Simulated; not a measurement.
# From PBE to G0W0: Si2WN4 (MoSi2N4-type monolayer)

Wanted: the gap of Si2WN4 (MoSi2N4-type monolayer) with a many-body correction, and the time that it takes.

Method: PBE, then G0W0 on it, plane waves, PAW.

### Step 1. Starting point

The cell holds 7 atoms: 1 W, 4 N and 2 Si. Cell: a = 2.978 Å, b = 2.978 Å, c = 41.200 Å, α = 90.0°, β = 90.0°, γ = 120.0°. It derives from N4Si2W1. Vacuum lies along c.

Structure file:

```xyz
7
Lattice="2.9776 0.0000 0.0000 -1.4888 2.5787 0.0000 0.0000 0.0000 41.2000" Properties=species:S:1:pos:R:3
W     0.0000    0.0000   20.6000
N     0.0000    1.7191   22.0566
N     0.0000    1.7191   19.1434
Si    0.0000    1.7191   23.7740
Si    0.0000    1.7191   17.4260
N     1.4888    0.8596   24.0902
N     1.4888    0.8596   17.1098
```

The start is a generated structure, not a measured one. Spin-orbit coupling is left out unless a step names it. The Coulomb interaction is cut off across the vacuum.

### Step 2. Relaxing the structure

The structure is relaxed first.

This step: DFT, PBE, plane waves, PAW; PAW set soft_1.

Contents of input.yaml:

```yaml
crystal:
  lattice:
    - [2.9776314, 0.0, 0.0]
    - [-1.4888157, 2.5787044355, 0.0]
    - [0.0, 0.0, 41.2]
  atoms:
    - { symbol: W, position: [0.0, 0.0, 0.5] }
    - { symbol: "N", position: [0.3333333333, 0.6666666667, 0.5353536311] }
    - { symbol: "N", position: [0.3333333333, 0.6666666667, 0.4646463689] }
    - { symbol: Si, position: [0.3333333333, 0.6666666667, 0.5770380971] }
    - { symbol: Si, position: [0.3333333333, 0.6666666667, 0.4229619029] }
    - { symbol: "N", position: [0.6666666667, 0.3333333333, 0.5847135283] }
    - { symbol: "N", position: [0.6666666667, 0.3333333333, 0.4152864717] }
  periodic: [true, true, false]
kpoints:
  mp_grid: { grid: [9, 9, 1] }
hamiltonian:
  xc: pbe
  pseudopotentials: { kind: paw, paw: { folder: soft_1 } }
scf:
  occupations: { method: fermi_dirac, width: 0.02 }
relax:
  f_tol: 0.01
  max_steps: 100
  cell: {}
```

The run is started by

```bash
$ dft run input.yaml --threads 3 --pin off --max-ram 92160MiB --backend cuda --events-out ev --progress --plain --runs-dir out --devices 1 --max-vram 13GiB
```

Numbers of over 12 decimals in the logs are rounded to 6 here.

The log of the run:

```text
GPUs: using 1 of 1 available (devices: 1).
Engine: dft, x86_64-unknown-linux-gnu
Pseudopotentials: kind: paw
Pseudopotential: W, paw, valence charge 14, recommended cutoff 420 eV (normal), soft_1/W.paw
Pseudopotential: N, paw, valence charge 5, recommended cutoff 420 eV (normal), soft_1/N.paw
Pseudopotential: Si, paw, valence charge 4, recommended cutoff 420 eV (normal), soft_1/Si.paw
Functional definition: PBE
  parameter kappa = 0.804
  parameter beta = 0.066725
  exchange = pbe_x(kappa = kappa, mu = beta*pi^2/3)
  correlation = pbe_c(beta = beta)
device memory: the entry about to start is reckoned to put 1.9 GiB on a device that reports 66.6 GiB free (of which the cap on the GPU budget leaves the run 13.0 GiB)
GPU FFT provider: cuFFT
GPU libraries: cuBLAS 13.8.2, cuFFT 12.4.0, cuSOLVER 12.3.4
Crystal: 7 atoms, lattice volume = 316.351 Å³
Basis set: ecut = 420 eV, 6017 PW (Γ), exchange–correlation on 40×40×576 points (8 copies of the dense FFT grid, shifted against one another)
Bands: 28, of which v1, the nominal top of the filled ones, is band 21 counted from 1 (20 counted from 0)
Symmetry: 12 space group operations
Space group: P-6m2 (ITA 187), of the structure as read, at distance tolerance 6.8e-5 Å
k-points: 12 of 81 (time reversal used)
Non-local potential: W, projectors of the file, l = 0: 3, l = 1: 2, l = 2: 2, l = 3: 1
Non-local potential: N, projectors of the file, l = 0: 2, l = 1: 2, l = 2: 1
Non-local potential: Si, projectors of the file, l = 0: 2, l = 1: 2, l = 2: 1
PAW form: soft (Blöchl's): semilocal exchange-correlation on the pseudo side does not see the compensation charge
PAW one-centre angular grid: W, 590 points (default); XC on 64 Gauss nodes
PAW one-centre angular grid: N, 110 points (default); XC on 64 Gauss nodes
PAW one-centre angular grid: Si, 110 points (default); XC on 64 Gauss nodes
Initial density: superposition of atomic densities (neutral atoms: chi_scale 0, normalization atom)
Initial wavefunctions: pseudopotential atomic-orbital guess
GPU buffer pool allocated for 115200 grid points (all kernels)
GPU transforms: local potential and band sums: pruned to the plane-wave sphere, on 20×20×288
Functional: x = pbe(κ = 0.804, μ = 0.219515), c = pbe(β = 0.066725)
SCF iter   1: F=—  HF=-13206.782544 eV  |F-HF|=—  |Δ(HF+E_count)|=         —  Δρ=9.09e-2  dr2=3.27e1  ethr=3.10e-3  ⟨swp⟩=18.2  Hψ=3260  notcnv=0
preconditioner: auto → Resta (q_TF=auto, 1.949 Å⁻¹)  ε∞=1.9  [insulator: Δε(μ)=1.426 eV  Ē_g=12.910 eV  σ=0.020 eV  W_gap=1.00  n_scr=24 (ndim 8)  ℏωp=12.2 eV  f_vac=0.731  D(μ)=0.00/eV (n_scr^D=0)  ε∞_Penn≈1.9  vacuum switching on, ρ_ref=1.2e-2 e/Å³]
SCF iter   2: F=—  HF=-13201.995848 eV  |F-HF|=—  |Δ(HF+E_count)|=    4.79e0  Δρ=6.88e-2  dr2=2.94e1  ethr=3.10e-3  ⟨swp⟩=5.4  Hψ=1304  notcnv=0  defer=36
SCF iter   3: F=—  HF=-13198.939126 eV  |F-HF|=—  |Δ(HF+E_count)|=    3.06e0  Δρ=2.47e-2  dr2=3.37e0  ethr=3.10e-3  ⟨swp⟩=5.2  Hψ=1031  notcnv=0  defer=12
SCF iter   4: F=—  HF=-13198.448512 eV  |F-HF|=—  |Δ(HF+E_count)|=   4.91e-1  Δρ=1.20e-2  dr2=4.25e-1  ethr=3.10e-3  ⟨swp⟩=3.2  Hψ=732  notcnv=0  defer=12
SCF iter   5: F=—  HF=-13198.435186 eV  |F-HF|=—  |Δ(HF+E_count)|=   1.33e-2  Δρ=4.48e-3  dr2=1.31e-1  ethr=1.01e-3  ⟨swp⟩=3.4  Hψ=855  notcnv=0  defer=12
SCF iter   6: F=—  HF=-13198.417867 eV  |F-HF|=—  |Δ(HF+E_count)|=   1.73e-2  Δρ=2.39e-3  dr2=3.79e-2  ethr=3.12e-4  ⟨swp⟩=3.0  Hψ=560  notcnv=0  defer=12
SCF iter   7: F=—  HF=-13198.413163 eV  |F-HF|=—  |Δ(HF+E_count)|=   4.70e-3  Δρ=2.69e-4  dr2=5.59e-4  ethr=9.01e-5  ⟨swp⟩=3.8  Hψ=705  notcnv=0  defer=12
SCF iter   8: F=—  HF=-13198.413057 eV  |F-HF|=—  |Δ(HF+E_count)|=   1.06e-4  Δρ=1.14e-4  dr2=2.76e-5  ethr=1.33e-6  ⟨swp⟩=3.2  Hψ=802  notcnv=0  defer=12
SCF iter   9: F=—  HF=-13198.413374 eV  |F-HF|=—  |Δ(HF+E_count)|=   3.17e-4  Δρ=4.65e-5  dr2=1.10e-5  ethr=6.56e-8  ⟨swp⟩=3.1  Hψ=720  notcnv=0  defer=12
SCF iter  10: F=—  HF=-13198.413372 eV  |F-HF|=—  |Δ(HF+E_count)|=   1.94e-6  Δρ=2.72e-5  dr2=2.38e-6  ethr=2.61e-8  ⟨swp⟩=3.1  Hψ=644  notcnv=0  defer=12
SCF iter  11: F=—  HF=-13198.413371 eV  |F-HF|=—  |Δ(HF+E_count)|=   3.02e-7  Δρ=7.18e-6  dr2=1.98e-7  ethr=5.67e-9  ⟨swp⟩=3.3  Hψ=684  notcnv=0  defer=12
SCF iter  12: F=-13198.413371 eV  HF=-13198.413371 eV  |F-HF|=6.57e-9  |Δ(HF+E_count)|=   8.27e-9  Δρ=2.10e-6  dr2=1.84e-8  ethr=2.38e-10  ⟨swp⟩=7.1  Hψ=1578  notcnv=0
SCF 1 converged in 12 iterations: F = -13198.413371 eV  dr2 = 1.84e-8
  greatest PAW one-centre occupation: 0.999 electrons in one spin orbital (limit 2), on the W atom at site 0 (counted from 0), in its partial waves of l = 0
relax step   1: F+E_penalty+E_count = -13198.41337132 eV  Δ(F+E_penalty+E_count) = +0.000e0 eV  max|allowed force component| = 5.094e0 eV/Å  Δτ_max = 0.0000 Å  P = -13.609 N/m  Ω = 316.351 Å³  fix = [c, alpha, beta]  reactions: c -0.000 N/m  (12 SCF iters, dr2 threshold 1.00e-7 eV, accepted)
[... from here on, the SCF cycles and remarks between the steps are left out ...]
relax step   2: F+E_penalty+E_count = -13200.00023488 eV  Δ(F+E_penalty+E_count) = -1.587e0 eV  max|allowed force component| = 5.260e-1 eV/Å  Δτ_max = 0.1947 Å  P = -5.771 N/m  Ω = 308.739 Å³  energy of the carried Pulay correction = +3.090e-3 eV  fix = [c, alpha, beta]  reactions: c -0.000 N/m  (8 SCF iters, dr2 threshold 7.00e-7 eV, accepted)
relax step   3: F+E_penalty+E_count = -13200.05246595 eV  Δ(F+E_penalty+E_count) = -5.223e-2 eV  max|allowed force component| = 2.200e-1 eV/Å  Δτ_max = 0.0461 Å  P = +1.447 N/m  Ω = 301.901 Å³  energy of the carried Pulay correction = +5.930e-3 eV  fix = [c, alpha, beta]  reactions: c +0.000 N/m  (7 SCF iters, dr2 threshold 7.00e-7 eV, accepted)
relax step   4: F+E_penalty+E_count = -13200.05481877 eV  Δ(F+E_penalty+E_count) = -2.353e-3 eV  max|allowed force component| = 2.864e-2 eV/Å  Δτ_max = 0.0070 Å  P = +0.009 N/m  Ω = 303.079 Å³  energy of the carried Pulay correction = +5.436e-3 eV  fix = [c, alpha, beta]  reactions: c +0.000 N/m  (5 SCF iters, dr2 threshold 7.00e-7 eV, accepted)
relax step   5: F+E_penalty+E_count = -13200.05483241 eV  Δ(F+E_penalty+E_count) = -1.364e-5 eV  max|allowed force component| = 8.490e-3 eV/Å  Δτ_max = 0.0013 Å  P = -0.005 N/m  Ω = 303.106 Å³  energy of the carried Pulay correction = +5.424e-3 eV  fix = [c, alpha, beta]  reactions: c -0.000 N/m  (4 SCF iters, dr2 threshold 5.13e-8 eV, accepted)
relax step   6: F+E_penalty+E_count = -13200.05072256 eV  Δ(F+E_penalty+E_count) = +4.110e-3 eV  max|allowed force component| = 8.309e-3 eV/Å  Δτ_max = 0.0000 Å  P = -0.129 N/m  Ω = 303.106 Å³  fix = [c, alpha, beta]  reactions: c -0.000 N/m  stress off target by 1.29e-1 N/m on what of the cell is left free  SCF on the basis re-selected at this cell (its energy is not comparable with the rows above)  (7 SCF iters)
relax step   7: F+E_penalty+E_count = -13200.05079592 eV  Δ(F+E_penalty+E_count) = -7.336e-5 eV  max|allowed force component| = 2.606e-3 eV/Å  Δτ_max = 0.0004 Å  P = +0.024 N/m  Ω = 302.966 Å³  energy of the carried Pulay correction = +5.820e-5 eV  fix = [c, alpha, beta]  reactions: c +0.000 N/m  (5 SCF iters, dr2 threshold 1.45e-8 eV, accepted)
relax step   8: F+E_penalty+E_count = -13200.05076388 eV  Δ(F+E_penalty+E_count) = +3.205e-5 eV  max|allowed force component| = 2.640e-3 eV/Å  Δτ_max = 0.0000 Å  P = +0.023 N/m  Ω = 302.966 Å³  fix = [c, alpha, beta]  reactions: c +0.000 N/m  stress off target by 2.30e-2 N/m on what of the cell is left free  SCF on the basis re-selected at this cell (its energy is not comparable with the rows above)  (7 SCF iters)
basis re-selected at this cell: Δ(F+E_penalty+E_count) = +3.205e-5 eV, ΔP = -0.001 N/m vs the last step (what re-selecting the basis moved, of the pressure what is left beyond the Pulay correction that the steps carried, after the strain that the cell walked since its last selection, with what the two solves' SCF thresholds leave and, on support functions, any second-order correction that the steps lacked; it is no m [...]
SCF converged after 7 iterations
Free energy (F): -13200.050764 eV
Harris-Foulkes:  -13200.050764 eV  (|F-HF|=1.82e-12)
Internal energy: -13200.050764 eV  (E = F + TS)
E sigma→0 (E₀):  -13200.050764 eV
Fermi energy:    -4.095943 eV
--- Per-component energies (eV) ---
  E_band       = -858.684349
  E_kinetic    = 1034.300215
  E_local      = -168142.951038  (includes V_loc(G=0)·N_el)
  E_nonlocal   = 155.700568
  E_hartree    = 83487.366009
  E_xc         = -622.253930
  E_vxc        = -633.498610  (∫ρ·V_xc dr)
  E_paw        = -10113.680657  (= ΣΔE_a)
  E_vpaw       = -246.971458  (= ΣTr[D̂ρ^β])
  E_aug_tail   = 0.003772  (compensation charges beyond the density's cutoff)
  E_ewald      = 81001.464297
  E_smearing   = -0.000000  (= −TS)
  E_closure    = -0.000000  (closes the sum)
  Σ components = -13200.050764   (vs F -13200.050764, Δ=0.00e0)
--- Forces (eV/Å), atoms counted from 1 ---
  atom   1  W      0.00000000     0.00000000     0.00000000
  atom   2  N     -0.00000000    -0.00000000    -0.00095439
  atom   3  N     -0.00000000    -0.00000000     0.00095439
  atom   4  Si     0.00000000    -0.00000000    -0.00129813
  atom   5  Si     0.00000000    -0.00000000     0.00129813
  atom   6  N      0.00000000     0.00000000     0.00264048
  atom   7  N      0.00000000     0.00000000    -0.00264048
  max |Σ_I F_I| component: 9.25e-16 eV/Å
--- 2D stress c σ (N/m, compression-positive) ---
        0.023002      -0.000000       0.000000
        0.000000       0.023002       0.000000
        0.000000       0.000000       0.000000
  P = ½ c Tr σ = 0.0230 N/m
--- Band table (eV; the first three rows and the last of 12) ---
  k-point 0: bands = [... 17 lower, -7.8827, -7.8827, -7.7439, -5.1134, -2.2234, -2.2234, -1.5604 (-1.5604°), -1.5468 (-1.5468°), ... 3 higher]
  k-point 1: bands = [... 17 lower, -8.1521, -8.1181, -7.5678, -5.3797, -2.4402, -2.2166, -1.7346, -1.2030 (-1.2030°), ... 3 higher]
  k-point 2: bands = [... 17 lower, -8.6336, -8.5109, -7.6584, -6.1476, -2.2533, -2.1162, -1.5334, -0.4653 (-0.4653°), ... 3 higher]
  k-point 11: bands = [... 17 lower, -8.5115, -7.9059, -7.6158, -5.4170, -3.0646, -0.4998, -0.0416, 0.2027, ... 3 higher]
  ° read free of the cell's end (the report's vacuum.weakly_bound_levels)
--- Relaxed structure (6 steps of the walk, 6 accepted, 2 SCFs on fresh bases) ---
  F+E_penalty+E_count = -13200.05076388 eV   max|allowed force component| = 2.640e-3 eV/Å   (the final SCF, on the basis selected at the relaxed cell)
  cell:  # Å, volume = 302.9664 Å³
    - [2.913958, 0, 0.0]
    - [-1.456979, 2.523562, 0.0]
    - [0.0, 0.0, 41.2]
  atoms:
    - { symbol: W, position: [-4.7580986768957147e-17, -5.2867763078234667e-17, 0.500000] }
    - { symbol: N, position: [0.333333, 0.666667, 0.530443] }
    - { symbol: N, position: [0.333333, 0.666667, 0.469557] }
    - { symbol: Si, position: [0.333333, 0.666667, 0.572861] }
    - { symbol: Si, position: [0.333333, 0.666667, 0.427139] }
    - { symbol: N, position: [0.666667, 0.333333, 0.585098] }
    - { symbol: N, position: [0.666667, 0.333333, 0.414902] }
```

Run time: 9.5 s. Hardware: 1 × NVIDIA H100 80GB HBM3 (shared by 6 runs) with 3 threads of AMD EPYC 7R13 (Zen 3), shared host; peak memory 0.98 GiB; 11 s of CPU time.

Relaxation path:

| step | energy less that of the first step (eV) | largest force component (eV/Å) | volume (Å³) |
| --- | --- | --- | --- |
| 1 | 0.0000 | 5.0940 | 316.35 |
| 2 | -1.5869 | 0.5260 | 308.74 |
| 3 | -1.6391 | 0.2200 | 301.90 |
| 4 | -1.6414 | 0.0286 | 303.08 |
| 5 | -1.6415 | 0.0085 | 303.11 |
| 6* | -1.6374 | 0.0083 | 303.11 |
| 7 | -1.6374 | 0.0026 | 302.97 |
| 8* | -1.6374 | 0.0026 | 302.97 |

Relaxation steps marked * repeat the geometry before them on a plane-wave basis chosen anew for their cell, so energy and pressure can jump there.

The run keeps the 12 symmetry operations that it works with, so distortions that break them were not tested.

| cell as run | before | after | change |
| --- | --- | --- | --- |
| a (Å) | 2.978 | 2.914 | -2.1 % |
| b (Å) | 2.978 | 2.914 | -2.1 % |

The atoms that moved most (Å, along periodic axes as changes of fractional coordinates times the final cell, across vacuum about the mean position):

```csv
atom,dx,dy,dz,length
N2,0.000,0.000,-0.202,0.202
N3,0.000,0.000,0.202,0.202
Si4,0.000,0.000,-0.172,0.172
Si5,0.000,0.000,0.172,0.172
N7,0.000,0.000,-0.016,0.016
N6,0.000,0.000,0.016,0.016
```

The program's warnings for this run: band table not solved further.

### Step 3. Bands along the symmetry lines

Levels along a band path and on the mesh show where this functional puts the band edges.

The cell differs from the one that the last finished run ended in (c 41.200 → 37.200 Å).

Contents of input.yaml:

```yaml
crystal:
  lattice:
    - [2.9139583244, 0.0, 0.0]
    - [-1.4569791622, 2.5235619345, 0.0]
    - [0.0, 0.0, 37.2]
  atoms:
    - { symbol: W, position: [0.0, 0.0, 0.5] }
    - { symbol: "N", position: [0.3333333333, 0.6666666667, 0.5337160717] }
    - { symbol: "N", position: [0.3333333333, 0.6666666667, 0.4662839283] }
    - { symbol: Si, position: [0.3333333333, 0.6666666667, 0.5806952339] }
    - { symbol: Si, position: [0.3333333333, 0.6666666667, 0.4193047661] }
    - { symbol: "N", position: [0.6666666667, 0.3333333333, 0.5942480184] }
    - { symbol: "N", position: [0.6666666667, 0.3333333333, 0.4057519816] }
  periodic: [true, true, false]
kpoints:
  mp_grid: { grid: [9, 9, 1] }
  band_path:
    path:
      - [0, 0, 0]
      - [0.5, 0, 0]
      - [0.3333333333333, 0.3333333333333, 0]
      - [0, 0, 0]
    npoints: 10
hamiltonian:
  xc: pbe
  pseudopotentials: { kind: paw, paw: { folder: soft_1 } }
scf:
  occupations: { method: fermi_dirac, width: 0.02 }
  n_extra_bands: 6
output:
  eigenvalues: true
  forces: true
  stress: true
  write_density: true
  write_potential: true
  elf: true
  volumetric_format: npy
```

The log of the run:

```text
[...]
GPUs: using 1 of 1 available (devices: 1).
[...]
GPU FFT provider: cuFFT
GPU libraries: cuBLAS 13.8.2, cuFFT 12.4.0, cuSOLVER 12.3.4
Crystal: 7 atoms, lattice volume = 273.552 Å³
Basis set: ecut = 420 eV, 5309 PW (Γ), exchange–correlation on 40×40×500 points (8 copies of the dense FFT grid, shifted against one another)
Bands: 27, of which v1, the nominal top of the filled ones, is band 21 counted from 1 (20 counted from 0)
Symmetry: 12 space group operations
[...]
k-points: 12 of 81 (time reversal used)
[...]
GPU buffer pool allocated for 100000 grid points (all kernels)
[...]
SCF iter   1: F=—  HF=-13207.504449 eV  |F-HF|=—  |Δ(HF+E_count)|=         —  Δρ=9.32e-2  dr2=2.64e1  ethr=3.10e-3  ⟨swp⟩=15.2  Hψ=2991  notcnv=0
[...]
SCF iter  10: F=-13200.050661 eV  HF=-13200.050661 eV  |F-HF|=3.17e-9  |Δ(HF+E_count)|=   2.15e-7  Δρ=1.84e-6  dr2=5.28e-9  ethr=2.38e-10  ⟨swp⟩=29.8  Hψ=5017  notcnv=0
SCF 1 converged in 10 iterations: F = -13200.050661 eV  dr2 = 5.28e-9
[...]
NSCF: frozen V_eff on 31 k-points, pencils in batches of 32, up to order 120
WARN: The output density's exchange-correlation potential varies sharply where the density is thin. Do not read a vacuum level from v_tot or v_xc, or from such a field of the output density. On a cell that repeats whose density bears no net charge and no dipole along the vacuum's axis use v_es (v_loc + v_h of the components); under efield.dipole_correction with no amplitude use v_es + v_field, which holds any externa [...]
SCF converged after 10 iterations
Free energy (F): -13200.050661 eV
[...]
Internal energy: -13200.050661 eV  (E = F + TS)
E sigma→0 (E₀):  -13200.050661 eV
Fermi energy:    -4.095876 eV
[...]
--- Forces (eV/Å), atoms counted from 1 ---
  atom   1  W      0.00000000     0.00000000     0.00000000
  atom   2  N     -0.00000000    -0.00000000    -0.00097916
  atom   3  N     -0.00000000    -0.00000000     0.00097916
  atom   4  Si    -0.00000000    -0.00000000    -0.00134499
  atom   5  Si    -0.00000000    -0.00000000     0.00134499
  atom   6  N     -0.00000000     0.00000000     0.00268178
  atom   7  N     -0.00000000     0.00000000    -0.00268178
  max |Σ_I F_I| component: 4.95e-16 eV/Å
--- 2D stress c σ (N/m, compression-positive) ---
        0.022687      -0.000000       0.000000
        0.000000       0.022687       0.000000
        0.000000       0.000000       0.000000
  P = ½ c Tr σ = 0.0227 N/m
--- Band table (eV; the first three rows and the last of 12) ---
  k-point 0: bands = [... 17 lower, -7.8826, -7.8826, -7.7439, -5.1134, -2.2234, -2.2234, -1.5604, -1.5468, ... 2 higher]
  k-point 1: bands = [... 17 lower, -8.1521, -8.1180, -7.5678, -5.3796, -2.4401, -2.2165, -1.7345, -1.2029 (-1.2029°), ... 2 higher]
  k-point 2: bands = [... 17 lower, -8.6335, -8.5108, -7.6583, -6.1475, -2.2532, -2.1161, -1.5333, -0.4653, ... 2 higher]
  k-point 11: bands = [... 17 lower, -8.5114, -7.9058, -7.6158, -5.4169, -3.0645, -0.4997, -0.0416, 0.2027, ... 2 higher]
  ° read free of the cell's end (the report's vacuum.weakly_bound_levels)
```

Elapsed: 7.8 s, on 1 × NVIDIA H100 80GB HBM3 (shared by 6 runs) with 3 threads; peak memory 0.99 GiB.

This step gave:

```
filled bands                    : 21
gap                             : 2.049 eV
valence top at                  : Γ
conduction bottom at            : K
least direct gap                : 2.352 eV
cell height                     : 37.2 Å
thickness between outer atoms   : 7.012 Å
ionisation potential (top face) : 5.113 eV
electron affinity (top face)    : 3.065 eV
```

Over mesh and path the gap is 2.049 eV, from k = Γ to k = (0.333, 0.333, 0.000). The least direct gap found is 2.352 eV, at k = (0.333, 0.333, 0.000). The program's warnings for this run: xc potential rough in thin density.

Electronic bands along the path, in eV, zero at the top of the highest nominally filled band:

```csv
point,band 18,band 19,band 20,band 21,band 22,band 23,band 24,band 25
Γ,-2.77,-2.77,-2.63,0.00,2.89,2.89,3.55,3.57
halfway,-3.52,-3.23,-2.54,-1.20,2.93,3.06,3.56,4.63
M,-3.04,-2.32,-2.20,-1.26,2.21,2.71,4.02,4.06
halfway,-3.57,-2.73,-2.35,-0.81,2.96,3.58,3.95,4.57
K,-3.40,-2.79,-2.50,-0.30,2.05,4.61,5.07,5.32
halfway,-3.18,-2.97,-2.60,-1.35,2.91,3.45,3.90,4.94
Γ,-2.77,-2.77,-2.63,0.00,2.89,2.89,3.55,3.57
```

ELF in the ca plane at fractional y = 0.667, with atoms of N and Si within 0.2 Å of it. It is the smooth field of the valence electrons, not physical close to the nuclei.

Ten even steps from '0' (0.00) to '9' (0.84), each cell a mean:
```
00000000001367887311221353122113788763100000
00000000001367887311221353121113788763100000
00000000000246886334664232466433788642000000
00000000000124653378898313898873356421000000
00000000000012223499548515845994322210000000
00000000000012223599438525834994322210000000
00000000000024553379888314888973355420000000
00000000000246886335774222477533688642000000
```
Columns run along c (16.0 Å, from fractional 0.27 to 0.70 of the cell), rows up along a (2.9 Å). Atoms in or near the plane, at fractional coordinates: N at (0.53, 0.33), N at (0.47, 0.33), Si at (0.58, 0.33), Si at (0.42, 0.33).

Electrostatic potential energy in the ca plane at fractional y = 0.667, with atoms of N and Si within 0.2 Å of it. With pseudopotentials it is smooth inside the atoms' cores, unlike the true potential.

Values in eV, 5 rows by 16 columns, each cell a mean:
```
  0   0   0   0  -2  -8  -5  -4 -23 -18  -3  -6  -7  -1   0   0
  0   0   0   0  -2 -13 -10  -6 -17 -14  -5 -13 -11  -1   0   0
  0   0   0   0  -5 -32 -28 -34 -14 -20 -29 -32 -28  -3   0   0
  0   0   0   0  -6 -30 -29 -41 -16 -23 -35 -30 -29  -3   0   0
  0   0   0   0  -3 -21 -16 -12 -14 -13 -10 -21 -16  -2   0   0
```
Columns run along c (16.0 Å, from fractional 0.27 to 0.70 of the cell; values clipped at the 3rd and 97th percentile), rows up along a (2.9 Å). Atoms in or near the plane, at fractional coordinates: N at (0.53, 0.33), N at (0.47, 0.33), Si at (0.58, 0.33), Si at (0.42, 0.33).

(Part 1 of 2 ends here.)

[Paths, hosts, dates, memory and timing lines, banners, echoed tables and standing remarks are left out of the program output.]

[Logs are printed without paths, hosts, clocks, repeated set-up lines and the standing remarks that a program may print on its own settings, such as how far it seeks lower states.]

[Runs of the session that timed out or met a known fault of the program may be left out.]

[Cells called generated may have been cut or substituted from an entry of the Crystallography Open Database or the Materials Project.]

[Hosts, paths, dates, database ids (printed as entryN), source tags and the programs' standing remarks are cut or masked in the printed files.]
